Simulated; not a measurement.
**Stack of 1T-NiS2 under honeycomb ZnO, shifted by a third of the diagonal in a perpendicular field**

Wanted: the out-of-plane response of the stack of 1T-NiS2 under honeycomb ZnO, shifted by a third of the diagonal. A positive field points along +c.

Main program and level: unnamed code; plane-wave DFT, PBE-D3(BJ), built-in PAW.

## 1. Set-up

The cell holds 5 atoms: 2 S, 1 Ni, 1 O and 1 Zn. Its edges and angles: a = 3.320 Å, b = 3.320 Å, c = 40.987 Å, α = 90.0°, β = 90.0°, γ = 120.0°. Regions: layer 1: 1T-NiS2, 3 atoms (2 S and 1 Ni); layer 2: honeycomb ZnO, 2 atoms (1 O and 1 Zn). Vacuum lies along c.

## 2. Relaxing the slab

The starting cell is a guess, so the in-plane lattice and the atoms are relaxed first, with the slab cut off from its images along the normal.

File input.yaml:

```yaml
crystal:
  lattice:
    - [3.32, 0.0, 0.0]
    - [-1.66, 2.8752043406, 0.0]
    - [0.0, 0.0, 40.9874127383]
  atoms:
    - { symbol: S, position: [0.6666666667, 0.3333333333, 0.4391592149] }
    - { symbol: Ni, position: [0.0, 0.0, 0.4640133421] }
    - { symbol: S, position: [0.3333333333, 0.6666666667, 0.4888674693] }
    - { symbol: O, position: [0.0, 0.0, 0.5608407851] }
    - { symbol: Zn, position: [0.6666666667, 0.3333333333, 0.5608407851] }
  periodic: [true, true, false]
kpoints:
  mp_grid: { grid: [12, 12, 1] }
hamiltonian:
  xc: pbe
  dispersion: d3bj
scf:
  occupations: { method: fermi_dirac, width: 0.05 }
  convergence: { dr2_threshold: 1.0e-09 }
relax:
  f_tol: 0.004
  max_steps: 90
  cell: {}
output:
  write_potential: true
  write_density: true
  volumetric_format: npy
```

Started as:

```sh
$ dft run input.yaml --threads 2 --pin off --max-ram 3072MiB --backend cpu --events-out ev --progress --plain --runs-dir out
```

Numbers of over 12 decimals in the logs are rounded to 6 here.

What it wrote:

```text
Warning: relax.cell: scf.convergence.dr2_threshold = 1e-9 eV is looser than the 2.22595648037e-10 eV advised for a relaxation that steers and ends on the stress (1e-10 eV for each atom of the cell: 5, times the square of relax.cell.stress_2d_tol = 0.05 N/m over 15.0 Å (the atoms' height at the walk's start and 5 Å past either face), 3.336e-2 GPa, over a crystal's default 0.05). What an SCF threshold leaves in a stress goes as its square root, and in the free energy as the threshold itself, and one threshold admits the most on a small cell: [figures from the program's tests cut] Set scf.convergence.dr2_threshold to 2.22595648037e-10 eV or tighter. [rest of the remark cut]
Engine: dft, x86_64-unknown-linux-gnu
Pseudopotentials: kind: paw
Pseudopotential: S, paw, valence charge 6, recommended cutoff 420 eV (normal), S.paw
Pseudopotential: Ni, paw, valence charge 18, recommended cutoff 420 eV (normal), Ni.paw
Pseudopotential: O, paw, valence charge 6, recommended cutoff 420 eV (normal), O.paw
Pseudopotential: Zn, paw, valence charge 12, recommended cutoff 420 eV (normal), Zn.paw
Functional definition: PBE
  parameter kappa = 0.804
  parameter beta = 0.066725
  exchange = pbe_x(kappa = kappa, mu = beta*pi^2/3)
  correlation = pbe_c(beta = beta)
Crystal: 5 atoms, lattice volume = 391.253 Å³
Basis set: ecut = 420 eV, 7757 PW (Γ), exchange–correlation on 48×48×576 points (8 copies of the dense FFT grid, shifted against one another)
Bands: 29, of which v1, the nominal top of the filled ones, is band 24 counted from 1 (23 counted from 0)
Symmetry: 6 space group operations
Space group: P3m1 (ITA 156), of the structure as read, at distance tolerance 7.3e-5 Å
k-points: 19 of 144 (time reversal used)
Non-local potential: S, projectors of the file, l = 0: 2, l = 1: 2, l = 2: 2
Non-local potential: Ni, projectors of the file, l = 0: 3, l = 1: 2, l = 2: 3, l = 3: 1
Non-local potential: O, projectors of the file, l = 0: 2, l = 1: 2, l = 2: 1
Non-local potential: Zn, projectors of the file, l = 0: 2, l = 1: 2, l = 2: 3, l = 3: 1
PAW form: soft (Blöchl's): semilocal exchange-correlation on the pseudo side does not see the compensation charge
PAW one-centre angular grid: S, 110 points (default); XC on 64 Gauss nodes
PAW one-centre angular grid: Ni, 590 points (default); XC on 64 Gauss nodes
PAW one-centre angular grid: O, 110 points (default); XC on 64 Gauss nodes
PAW one-centre angular grid: Zn, 590 points (default); XC on 64 Gauss nodes
Initial density: superposition of atomic densities (neutral atoms: chi_scale 0, normalization atom), corrected by the library's trained network
Initial wavefunctions: pseudopotential atomic-orbital guess
Functional: x = pbe(κ = 0.804, μ = 0.219515), c = pbe(β = 0.066725)
SCF iter   1: F=—  HF=-11531.742935 eV  |F-HF|=—  |Δ(HF+E_count)|=         —  Δρ=3.61e-3  dr2=1.85e-1  ethr=1.77e-3  ⟨swp⟩=14.8  Hψ=4281  notcnv=0
preconditioner: auto → Resta (q_TF=auto, 1.923 Å⁻¹)  ε∞=2.6  [insulator: Δε(μ)=0.568 eV  Ē_g=9.323 eV  σ=0.050 eV  W_gap=0.99  n_scr=24 (ndim 8)  ℏωp=11.9 eV  f_vac=0.787  D(μ)=0.02/eV (n_scr^D=0)  ε∞_Penn≈2.6  vacuum switching on, ρ_ref=6.3e-3 e/Å³]
SCF iter   2: F=—  HF=-11531.770138 eV  |F-HF|=—  |Δ(HF+E_count)|=   2.72e-2  Δρ=1.00e-2  dr2=5.34e-1  ethr=3.86e-4  ⟨swp⟩=5.4  Hψ=1459  notcnv=0  recentre
preconditioner: auto → LDOS  [insulator: Δε(μ)=0.340 eV  Ē_g=9.230 eV  σ=0.050 eV  W_gap=0.93  n_scr=24 (ndim 8)  ℏωp=11.9 eV  f_vac=0.787  D(μ)=0.12/eV (n_scr^D=2)  ε∞_Penn≈2.7  β→1.0]
SCF iter   3: F=—  HF=-11531.728914 eV  |F-HF|=—  |Δ(HF+E_count)|=   4.12e-2  Δρ=2.57e-3  dr2=5.54e-2  ethr=3.86e-4  ⟨swp⟩=4.1  Hψ=1142  notcnv=0
SCF iter   4: F=—  HF=-11531.723573 eV  |F-HF|=—  |Δ(HF+E_count)|=   5.34e-3  Δρ=7.15e-4  dr2=3.29e-3  ethr=1.15e-4  ⟨swp⟩=3.9  Hψ=950  notcnv=0
SCF iter   5: F=—  HF=-11531.723381 eV  |F-HF|=—  |Δ(HF+E_count)|=   1.92e-4  Δρ=2.71e-4  dr2=1.91e-4  ethr=6.86e-6  ⟨swp⟩=3.0  Hψ=1210  notcnv=0  defer=1
SCF iter   6: F=—  HF=-11531.723441 eV  |F-HF|=—  |Δ(HF+E_count)|=   5.98e-5  Δρ=8.74e-5  dr2=2.31e-5  ethr=3.99e-7  ⟨swp⟩=2.9  Hψ=1215  notcnv=0  defer=1
SCF iter   7: F=—  HF=-11531.723421 eV  |F-HF|=—  |Δ(HF+E_count)|=   1.94e-5  Δρ=3.57e-5  dr2=7.86e-6  ethr=4.81e-8  ⟨swp⟩=2.8  Hψ=1133  notcnv=0  defer=1
SCF iter   8: F=—  HF=-11531.723427 eV  |F-HF|=—  |Δ(HF+E_count)|=   5.29e-6  Δρ=1.61e-5  dr2=7.96e-7  ethr=1.64e-8  ⟨swp⟩=2.5  Hψ=998  notcnv=0  defer=1
SCF iter   9: F=—  HF=-11531.723436 eV  |F-HF|=—  |Δ(HF+E_count)|=   9.32e-6  Δρ=4.24e-6  dr2=5.36e-8  ethr=1.66e-9  ⟨swp⟩=3.2  Hψ=1180  notcnv=0  defer=1
SCF iter  10: F=—  HF=-11531.723436 eV  |F-HF|=—  |Δ(HF+E_count)|=   2.61e-7  Δρ=1.34e-6  dr2=3.66e-9  ethr=1.12e-10  ⟨swp⟩=2.7  Hψ=1070  notcnv=0  defer=1
SCF iter  11: F=-11531.723436 eV  HF=-11531.723436 eV  |F-HF|=1.01e-8  |Δ(HF+E_count)|=   1.66e-7  Δρ=3.04e-7  dr2=3.02e-10  ethr=2.08e-12  ⟨swp⟩=11.7  Hψ=4772  notcnv=0
SCF 1 converged in 11 iterations: F = -11531.723436 eV  dr2 = 3.02e-10
  greatest PAW one-centre occupation: 1.000 electrons in one spin orbital (limit 2), on the Ni atom at site 1 (counted from 0), in its partial waves of l = 1
relax step   1: F+E_penalty+E_count = -11531.72343649 eV  Δ(F+E_penalty+E_count) = +0.000e0 eV  max|allowed force component| = 2.217e0 eV/Å  Δτ_max = 0.0000 Å  P = +4.289 N/m  Ω = 391.253 Å³  fix = [c, alpha, beta]  reactions: c +0.000 N/m  (11 SCF iters, accepted)
Crystal: 5 atoms, lattice volume = 385.637 Å³
Basis set: ecut = 420 eV, 7661 PW (Γ), exchange–correlation on 48×48×576 points (8 copies of the dense FFT grid, shifted against one another)
Initial density: handed on by an earlier stage of this run
Initial wavefunctions: those handed on with the density
iter 1 solved again at ethr=1.77e-4 eV; its pass at ethr=3.10e-3 eV (dr2=8.50e-2 eV) is discarded
SCF iter   1: F=—  HF=-11532.020988 eV  |F-HF|=—  |Δ(HF+E_count)|=         —  Δρ=8.66e-3  dr2=8.67e-2  ethr=1.77e-4  ⟨swp⟩=2.2  Hψ=4057  notcnv=0
preconditioner: auto → Resta (q_TF=auto, 1.928 Å⁻¹)  ε∞=2.7  [insulator: Δε(μ)=0.463 eV  Ē_g=9.159 eV  σ=0.050 eV  W_gap=0.98  n_scr=24 (ndim 8)  ℏωp=12.0 eV  f_vac=0.790  D(μ)=0.03/eV (n_scr^D=0)  ε∞_Penn≈2.7  vacuum switching on, ρ_ref=6.1e-3 e/Å³]
SCF iter   2: F=—  HF=-11532.029474 eV  |F-HF|=—  |Δ(HF+E_count)|=   8.49e-3  Δρ=6.43e-3  dr2=1.19e-1  ethr=1.77e-4  ⟨swp⟩=3.3  Hψ=964  notcnv=0
preconditioner: auto → LDOS  [insulator: Δε(μ)=0.410 eV  Ē_g=9.152 eV  σ=0.050 eV  W_gap=0.96  n_scr=24 (ndim 8)  ℏωp=12.0 eV  f_vac=0.790  D(μ)=0.05/eV (n_scr^D=2)  ε∞_Penn≈2.7  β→1.0]
[...]
SCF iter  10: F=—  HF=-11532.070181 eV  |F-HF|=—  |Δ(HF+E_count)|=   1.60e-5  Δρ=5.87e-6  dr2=9.76e-8  ethr=1.21e-9  ⟨swp⟩=3.0  Hψ=1118  notcnv=0  defer=1
SCF iter  11: F=—  HF=-11532.070181 eV  |F-HF|=—  |Δ(HF+E_count)|=   3.40e-7  Δρ=9.24e-7  dr2=7.26e-9  ethr=2.03e-10  ⟨swp⟩=3.0  Hψ=1037  notcnv=0  defer=1
SCF iter  12: F=-11532.070181 eV  HF=-11532.070181 eV  |F-HF|=1.54e-8  |Δ(HF+E_count)|=   6.50e-8  Δρ=2.26e-7  dr2=2.19e-10  ethr=2.08e-12  ⟨swp⟩=8.9  Hψ=4769  notcnv=0
SCF 3 converged in 12 iterations: F = -11532.070181 eV  dr2 = 2.19e-10
relax step   3: F+E_penalty+E_count = -11532.07018120 eV  Δ(F+E_penalty+E_count) = -4.419e-2 eV  max|allowed force component| = 6.295e-2 eV/Å  Δτ_max = 0.1926 Å  P = +0.186 N/m  Ω = 384.494 Å³  energy of the carried Pulay correction = +1.806e-3 eV  fix = [c, alpha, beta]  reactions: c +0.000 N/m  (12 SCF iters, accepted)
[...]
relax step   4: F+E_penalty+E_count = -11532.07093381 eV  Δ(F+E_penalty+E_count) = -7.526e-4 eV  max|allowed force component| = 3.053e-2 eV/Å  Δτ_max = 0.0235 Å  P = +0.169 N/m  Ω = 384.589 Å³  energy of the carried Pulay correction = +1.781e-3 eV  fix = [c, alpha, beta]  reactions: c +0.000 N/m  (9 SCF iters, accepted)
[...]
relax step   5: F+E_penalty+E_count = -11532.07104337 eV  Δ(F+E_penalty+E_count) = -1.096e-4 eV  max|allowed force component| = 1.134e-2 eV/Å  Δτ_max = 0.0110 Å  P = +0.117 N/m  Ω = 384.827 Å³  energy of the carried Pulay correction = +1.716e-3 eV  fix = [c, alpha, beta]  reactions: c +0.000 N/m  (9 SCF iters, accepted)
[...]
relax step   6: F+E_penalty+E_count = -11532.07101394 eV  Δ(F+E_penalty+E_count) = +2.943e-5 eV  max|allowed force component| = 3.212e-3 eV/Å  Δτ_max = 0.0057 Å  P = -0.013 N/m  Ω = 385.156 Å³  energy of the carried Pulay correction = +1.628e-3 eV  fix = [c, alpha, beta]  reactions: c -0.000 N/m  (8 SCF iters, accepted)
Initial wavefunctions: pseudopotential atomic-orbital guess (no wavefunctions were taken with the density)
iter 1 solved again at ethr=1.02e-6 eV; its pass at ethr=3.10e-3 eV (dr2=4.89e-4 eV) is discarded
SCF iter   1: F=—  HF=-11532.069514 eV  |F-HF|=—  |Δ(HF+E_count)|=         —  Δρ=3.28e-5  dr2=6.87e-7  ethr=1.02e-6  ⟨swp⟩=4.6  Hψ=6369  notcnv=0
eigensolver tolerance schedule: the retry pair's looser diagonalisation over-reported the residual by 711.58 of it (diagonalisation noise at 0.31 of the residual, at the tolerance the schedule requests for it); recorded, not acted on — ethr = c·dr2/N_el stays at c = 1.0e-1
preconditioner: auto → LDOS  [insulator: Δε(μ)=0.309 eV  Ē_g=9.039 eV  σ=0.050 eV  W_gap=0.90  n_scr=24 (ndim 8)  ℏωp=12.0 eV  f_vac=0.782  D(μ)=0.12/eV (n_scr^D=2)  ε∞_Penn≈2.8  β→1.0]
SCF iter   2: F=—  HF=-11532.069563 eV  |F-HF|=—  |Δ(HF+E_count)|=   4.90e-5  Δρ=3.18e-5  dr2=2.67e-6  ethr=1.43e-9  ⟨swp⟩=3.9  Hψ=1650  notcnv=0
SCF iter   3: F=—  HF=-11532.069561 eV  |F-HF|=—  |Δ(HF+E_count)|=   1.36e-6  Δρ=1.92e-5  dr2=1.05e-6  ethr=1.43e-9  ⟨swp⟩=2.2  Hψ=997  notcnv=0
SCF iter   4: F=—  HF=-11532.069562 eV  |F-HF|=—  |Δ(HF+E_count)|=   4.76e-7  Δρ=6.97e-6  dr2=1.51e-7  ethr=1.43e-9  ⟨swp⟩=3.3  Hψ=1146  notcnv=0
SCF iter   5: F=—  HF=-11532.069562 eV  |F-HF|=—  |Δ(HF+E_count)|=   1.37e-7  Δρ=1.36e-6  dr2=8.19e-9  ethr=3.15e-10  ⟨swp⟩=2.6  Hψ=916  notcnv=0
SCF iter   6: F=-11532.069562 eV  HF=-11532.069562 eV  |F-HF|=1.85e-8  |Δ(HF+E_count)|=   4.91e-8  Δρ=3.39e-7  dr2=7.88e-10  ethr=2.08e-12  ⟨swp⟩=13.8  Hψ=5413  notcnv=0
SCF 7 converged in 6 iterations: F = -11532.069562 eV  dr2 = 7.88e-10
  greatest PAW one-centre occupation: 1.000 electrons in one spin orbital (limit 2), on the Ni atom at site 1 (counted from 0), in its partial waves of l = 0
relax step   7: F+E_penalty+E_count = -11532.06956210 eV  Δ(F+E_penalty+E_count) = +1.452e-3 eV  max|allowed force component| = 3.119e-3 eV/Å  Δτ_max = 0.0000 Å  P = -0.043 N/m  Ω = 385.156 Å³  fix = [c, alpha, beta]  reactions: c -0.000 N/m  stress off target by 4.33e-2 N/m on what of the cell is left free  SCF on the basis re-selected at this cell (its energy is not comparable with the rows above)  (6 SCF iters)
basis re-selected at this cell: Δ(F+E_penalty+E_count) = +1.452e-3 eV, ΔP = -0.030 N/m vs the last step (what re-selecting the basis moved, of the pressure what is left beyond the Pulay correction that the steps carried, after the strain that the cell walked since its last selection, with what the two solves' SCF thresholds leave and, on support functions, any second-order correction that the steps lacked; it is no m [...]
WARN: The output density's exchange-correlation potential varies sharply where the density is thin. Do not read a vacuum level from v_tot or v_xc, or from such a field of the output density. On a cell that repeats whose density bears no net charge and no dipole along the vacuum's axis use v_es (v_loc + v_h of the components); under efield.dipole_correction with no amplitude use v_es + v_field, which holds any externa [...]
SCF converged after 6 iterations
Free energy (F): -11532.069562 eV
Harris-Foulkes:  -11532.069562 eV  (|F-HF|=1.85e-8)
Internal energy: -11532.068085 eV  (E = F + TS)
E sigma→0 (E₀):  -11532.068824 eV
Entropy (-TS):   -0.001477 eV (-0.295 meV/atom)
Fermi energy:    -5.384794 eV
--- Per-component energies (eV) ---
  E_band       = -1068.759167
  E_kinetic    = 799.032829
  E_local      = -181937.686035  (includes V_loc(G=0)·N_el)
  E_nonlocal   = 1353.313310
  E_hartree    = 90054.057016
  E_xc         = -488.548559
  E_vxc        = -428.488580  (∫ρ·V_xc dr)
  E_paw        = -4813.978872  (= ΣΔE_a)
  E_vpaw       = -963.050457  (= ΣTr[D̂ρ^β])
  E_aug_tail   = 0.002703  (compensation charges beyond the density's cutoff)
  E_ewald      = 83502.893307
  E_disp       = -1.153783  (pairwise vdW)
  E_smearing   = -0.001477  (= −TS)
  E_closure    = -0.000000  (closes the sum)
  Σ components = -11532.069562   (vs F -11532.069562, Δ=0.00e0)
--- Forces (eV/Å), atoms counted from 1 ---
  atom   1  S      0.00000000     0.00000000     0.00260721
  atom   2  Ni     0.00000000     0.00000000    -0.00005360
  atom   3  S      0.00000000     0.00000000    -0.00311573
  atom   4  O      0.00000000    -0.00000000     0.00040027
  atom   5  Zn     0.00000000     0.00000000     0.00017774
  max |Σ_I F_I| component: 1.59e-5 eV/Å
--- 2D stress c σ (N/m, compression-positive) ---
       -0.043305      -0.000000      -0.000000
       -0.000000      -0.043305      -0.000000
       -0.000000      -0.000000      -0.000000
  P = ½ c Tr σ = -0.0433 N/m
--- Band table (eV; the first three rows and the last of 19) ---
  k-point 0: bands = [... 20 lower, -5.6498, -5.6498, -5.5124, -5.5124, -3.7704, -3.7704, -3.1890, -0.4643, ... 1 higher]
  k-point 1: bands = [... 20 lower, -5.9585, -5.7592, -5.7404, -5.6216, -4.1582, -3.8352, -2.8533, -0.3333, ... 1 higher]
  k-point 2: bands = [... 20 lower, -6.4171, -6.0300, -5.9275, -5.9166, -4.8762, -3.9477, -2.1473, 0.0123, ... 1 higher]
  k-point 18: bands = [... 20 lower, -7.9876, -7.1543, -7.1474, -6.2056, -4.9596, -4.9036, 0.7341, 1.1812, ... 1 higher]
  the weakly bound empty levels are not read free of the cell's end (no_gap_told)
--- Relaxed structure (6 steps of the walk, 6 accepted, 1 SCFs on fresh bases) ---
  F+E_penalty+E_count = -11532.06956210 eV   max|allowed force component| = 3.119e-3 eV/Å   (the final SCF, on the basis selected at the relaxed cell)
  cell:  # Å, volume = 385.1559 Å³
    - [3.294031, -9.610363781644655e-19, 0]
    - [-1.647016, 2.852715, 0]
    - [0, 0, 40.9874127383]
  atoms:
    - { symbol: S, position: [0.666667, 0.333333, 0.434423] }
    - { symbol: Ni, position: [-2.3928284016342727e-17, -1.4802973661453373e-17, 0.463480] }
    - { symbol: S, position: [0.333333, 0.666667, 0.492448] }
    - { symbol: O, position: [-2.295379664960285e-17, -1.4802973661453308e-17, 0.562441] }
    - { symbol: Zn, position: [0.666667, 0.333333, 0.560930] }
```

The job ended after 3.3 min (2 threads of Intel Xeon at 2.50GHz (Skylake/Cascade Lake), shared host; peak memory 0.71 GiB; 6.3 min of CPU time).

This run has no spin polarisation, although Ni can carry a moment.

Step by step:

| step | energy less that of the first step (eV) | largest force component (eV/Å) | volume (Å³) |
| --- | --- | --- | --- |
| 1 | 0.0000 | 2.2171 | 391.25 |
| 2 | -0.3026 | 0.6191 | 385.64 |
| 3 | -0.3467 | 0.0629 | 384.49 |
| 4 | -0.3475 | 0.0305 | 384.59 |
| 5 | -0.3476 | 0.0113 | 384.83 |
| 6 | -0.3476 | 0.0032 | 385.16 |
| 7* | -0.3461 | 0.0031 | 385.16 |

Relaxation steps marked * repeat the geometry before them on a plane-wave basis chosen anew for their cell, so energy and pressure can jump there.

The run keeps the 6 symmetry operations that it works with, so distortions that break them were not tested.

| cell as run | before | after | change |
| --- | --- | --- | --- |
| a (Å) | 3.320 | 3.294 | -0.8 % |
| b (Å) | 3.320 | 3.294 | -0.8 % |

The atoms that moved most (Å, along periodic axes as changes of fractional coordinates times the final cell, across vacuum about the mean position):

```csv
atom,dx,dy,dz,length
S1,0.000,0.000,-0.194,0.194
S3,0.000,0.000,0.147,0.147
O4,0.000,0.000,0.066,0.066
Ni2,0.000,0.000,-0.022,0.022
```

The relaxed structure:

```cif
data_structure
_symmetry_space_group_name_H-M 'P 1'
_symmetry_Int_Tables_number 1
_cell_length_a 3.2940
_cell_length_b 3.2940
_cell_length_c 40.9874
_cell_angle_alpha 90.000
_cell_angle_beta 90.000
_cell_angle_gamma 120.000
_cell_volume 385.16
loop_
_atom_site_label
_atom_site_type_symbol
_atom_site_fract_x
_atom_site_fract_y
_atom_site_fract_z
_atom_site_occupancy
S1 S 0.66667 0.33333 0.43442 1
Ni2 Ni 0.00000 0.00000 0.46348 1
S3 S 0.33333 0.66667 0.49245 1
O4 O 0.00000 0.00000 0.56244 1
Zn5 Zn 0.66667 0.33333 0.56093 1
```

Numbers from this step:

| Property | Result |
| --- | --- |
| energy at zero smearing | -11532.0688 eV |

The lattice constant a goes from 3.320 to 3.294 Å.

(Part 1 of 2 ends here.)

[Logs are printed without paths, hosts, clocks, repeated set-up lines and the standing remarks that a program may print on its own settings, such as how far it seeks lower states.]

[Hosts, paths, dates, database ids (printed as entryN), source tags and the programs' standing remarks are cut or masked in the printed files.]

[Maps of the electrostatic potential energy from the program leave out the sawtooth potential of an applied field or a dipole correction, so their vacuum need not be flat; planar profiles and work functions include it.]
